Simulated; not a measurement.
# Which site? a vacancy of C in C(110) slab, H on the bottom face, stepped (108 atoms): runs compared

At which site of C(110) slab, H on the bottom face, stepped (108 atoms) does a vacancy of C cost least, and what about the site decides it?

Computed with an electronic-structure code: Kohn-Sham DFT, RPBE+D3(BJ), PAW (set soft_2), plane waves.

## 1. The cell as built

The cell holds 108 atoms: 84 C and 24 H. Cell: a = 10.089 Å, b = 10.701 Å, c = 14.673 Å, α = 90.0°, β = 90.0°, γ = 90.0°. It derives from C (diamond-structure). Diamond-structure C (a = 3.567 Å), (110) slab of 4 atomic planes, 4 x 3 surface cells, H on the broken bonds of the bottom face, 10 Å of vacuum; the top repeat layer removed from part of the cell (two steps); displaced by a Gaussian of 0.02 Å. Regions: slab, 84 atoms (84 C); hydrogen, 24 atoms (24 H). Vacuum lies along c.

What the set-up can't give: The main run has no spin polarisation, so any moments at edges, vacancies or dangling bonds can't form in it. Only the Γ point is sampled, in a cell whose shortest periodic width is 10 Å. 65 of the 108 atoms are held fixed where they were built.

## 2. The reference run

The reference is a single point at the end of the relaxation.

Every defect cell starts from the geometry of this run and is relaxed in the fixed cell.

Its input, with most atom lines left out:

```yaml
crystal:
  lattice:
    - [10.089, 0.0, 0.0]
    - [0.0, 10.701, 0.0]
    - [0.0, 0.0, 14.67336]
  atoms:
    - { symbol: C, position: [0.87196, 0.17091, 0.40237] }
    - { symbol: C, position: [0.00066, 0.08152, 0.40105] }
    - { symbol: C, position: [0.99597, 0.00215, 0.48753] }
    - { symbol: C, position: [0.87532, 0.25287, 0.48788] }
    - { symbol: C, position: [0.87961, 0.17324, 0.57113] }
    - { symbol: C, position: [0.99483, 0.08533, 0.57385] }
    - { symbol: C, position: [0.9984, 0.97839, 0.64043] }
    [... atom lines 8 to 108 left out ...]
kpoints:
  mp_grid: { grid: [1, 1, 1] }
hamiltonian:
  xc: rpbe
  dispersion: d3bj
scf:
  occupations: { method: gaussian, width: 0.025 }
output:
  forces: true
  populations: true
  dos:
    method: { smearing: { sigma: 0.08 } }
    de: 0.1
    projected:
      site_lists:
        C: [C]
        H: [H]
        hydrogen: [84, 85, 86, 87, 88, 89, 90, 91, 92, 93, 94, 95, 96, 97, 98, 99, 100, 101, 102, 103, 104, 105, 106, 107]
  eigenvalues: true
  write_density: true
  write_potential: true
  volumetric_format: npy
```

```
free energy per atom   : -199.6525 eV/atom
r.m.s. force component : 0.83 eV/Å
```

Filled and empty levels are parted by 0.972 eV at Γ alone; the mesh holds the band edges only if they fold onto it, so the gap at this level can be narrower or closed, and states at the surface or the caps may set it.

## 3. The runs

Each row is one run, on 4 threads of Intel Xeon Platinum 8488C (Sapphire Rapids), shared host. The free energy is the program's total, comparable only between runs with the same functional, potentials and atoms.

| run | atoms | outcome | ionic steps, all passes | free energy (eV) | time | host memory (GiB) |
| --- | --- | --- | --- | --- | --- | --- |
| Single point at the start | 108 | converged | - | -21551.067 | 13 s | 1.6 |
| Relaxation | 108 | converged | 9 | -21562.472 | 64 s | 1.7 |
| Single point at the relaxed geometry | 108 | converged | - | -21562.472 | 14 s | 1.7 |
| Vacancy of C, site C37 | 107 | converged | 17 | -21309.420 | 2.7 min | 1.7 |
| Vacancy of C, site C34 | 107 | converged | 16 | -21306.530 | 2.4 min | 1.7 |
| Vacancy of C, site C63 | 107 | converged | 18 | -21306.284 | 2.6 min | 1.7 |
| Vacancy of C, site C57 | 107 | converged | 14 | -21309.308 | 2.1 min | 1.7 |
| Vacancy of C, site C56 | 107 | converged | 9 | -21306.488 | 87 s | 1.7 |
| Vacancy of C, site C65 | 107 | converged | 20 | -21309.139 | 3 min | 1.7 |

In some runs the program notes that the dispersion model switches parameters near this geometry and the exchange-correlation potential is rough where the density is thin. Further notices: relaxed geometry near dispersion switch.

The surroundings of site C37, the cheapest one, after relaxation: 13 atoms, nearest first, with positions taken from that point. Atoms keep their numbers of the cell before the removal, where the removed atom was number 37.

| atom | x | y | z | distance (Å) | bonds | Fx | Fy | Fz (eV/Å) |
| --- | --- | --- | --- | --- | --- | --- | --- | --- |
| C44 | -0.21 | 0.35 | -0.12 | 0.42 | 3 | 0.00 | -0.01 | 0.00 |
| C64 | 1.17 | 0.72 | -0.05 | 1.37 | 3 | 0.01 | 0.00 | 0.00 |
| C34 | -0.10 | -0.90 | -1.06 | 1.40 | 4 | 0.00 | 0.00 | 0.00 |
| C43 | -1.04 | 1.60 | -1.09 | 2.20 | 4 | 0.00 | 0.00 | -0.01 |
| C57 | 2.34 | -0.04 | 0.10 | 2.34 | 2 | 0.00 | 0.01 | 0.00 |
| C35 | 1.19 | -1.75 | -1.06 | 2.37 | 4 | 0.00 | 0.01 | 0.00 |
| C33 | 0.03 | -0.06 | -2.37 | 2.37 | 4 | -0.24 | -2.03 | -1.15 |
| C63 | 1.39 | 1.75 | -1.12 | 2.50 | 4 | 0.00 | 0.00 | 0.00 |
| C21 | -1.34 | -1.84 | -1.09 | 2.53 | 4 | 0.00 | 0.00 | 0.00 |
| C40 | -1.18 | 0.79 | -2.36 | 2.76 | 4 | -1.23 | 0.19 | -0.62 |
| C62 | 0.12 | 2.55 | -1.14 | 2.80 | 4 | 0.00 | 0.00 | 0.00 |
| C60 | 1.32 | 0.77 | -2.37 | 2.82 | 4 | -0.19 | 1.92 | -0.91 |
| C55 | 2.51 | -0.94 | -1.09 | 2.90 | 4 | -0.01 | 0.00 | 0.01 |

The column of bonds counts only the pairs C-C within 1.85 Å, C-H within 1.34 Å; other neighbours, such as metal atoms beside each other in a compound, aren't counted, and periodic images can show an atom twice.

Atoms held fixed keep their forces.

## 4. The sites compared

All these cells hold the same atoms, so their energies can be compared with no chemical potential.

| site | neighbours | mean distance (Å) | atoms within 6 Å | energy over the best site (eV) | before relaxation (eV) | gain on relaxing (eV) |
| --- | --- | --- | --- | --- | --- | --- |
| C37 | C3 | 1.46 | 82 | 0.00 | 1.67 | 3.18 |
| C57 | C2 | 1.43 | 85 | 0.11 | 0.00 | 1.40 |
| C65 | C3 | 1.46 | 83 | 0.28 | 1.78 | 3.02 |
| C34 | C4 | 1.53 | 99 | 2.89 | 3.72 | 2.35 |
| C56 | C3 | 1.51 | 98 | 2.93 | 2.22 | 0.80 |
| C63 | C4 | 1.53 | 97 | 3.14 | 3.88 | 2.25 |

Neighbours are those of the relaxed host within 1.85 Å (C-C), 1.34 Å (C-H); other pairs aren't counted.

## 5. Findings

The cheapest site is C37 (3 neighbours, C3); the dearest, C63 (4 neighbours, C4), costs 3.1 eV more. By coordination the energies over the best site are 0.11 eV with 2 neighbours, 0.00 to 2.93 eV with 3 neighbours and 2.89 to 3.14 eV with 4 neighbours. Sites with the same first shell differ by up to 2.93 eV, from their geometry, farther neighbours or the strain of the held atoms. The chemistry differs between sites, which can decide the order more than coordination does: at C37 C moved to within 0.4 Å of the empty place; at C57 C moved to within 1.1 Å of the empty place; at C65 C moved to within 0.4 Å of the empty place. Relaxation changes the order: the best site before relaxing was C57.

Caveats: Defects are neutral and interact with their images. The defect cells ran without spin polarisation, so cut bonds can't carry moments. Held atoms near a site can't respond, which biases energies and gains. Only 6 of the 84 C sites were tried; unless symmetry makes the others alike to these, a cheaper one may exist. The program warns that the dispersion model switches its C6 values near this geometry, which can put artefacts into forces and pressure. The relaxed geometry lies near a switch of the dispersion model's C6 values, so it may be an artefact of their interpolation. The slab bears a dipole and has periodic images along its normal, so a spurious field crosses the vacuum. 65 atoms were held in place, and force statistics include the forces on them.

The DFT runs together took 16 min of wall time.

[Logs are printed without paths, hosts, clocks, repeated set-up lines and the standing remarks that a program may print on its own settings, such as how far it seeks lower states.]

[Hosts, paths, dates, database ids (printed as entryN), source tags and the programs' standing remarks are cut or masked in the printed files.]
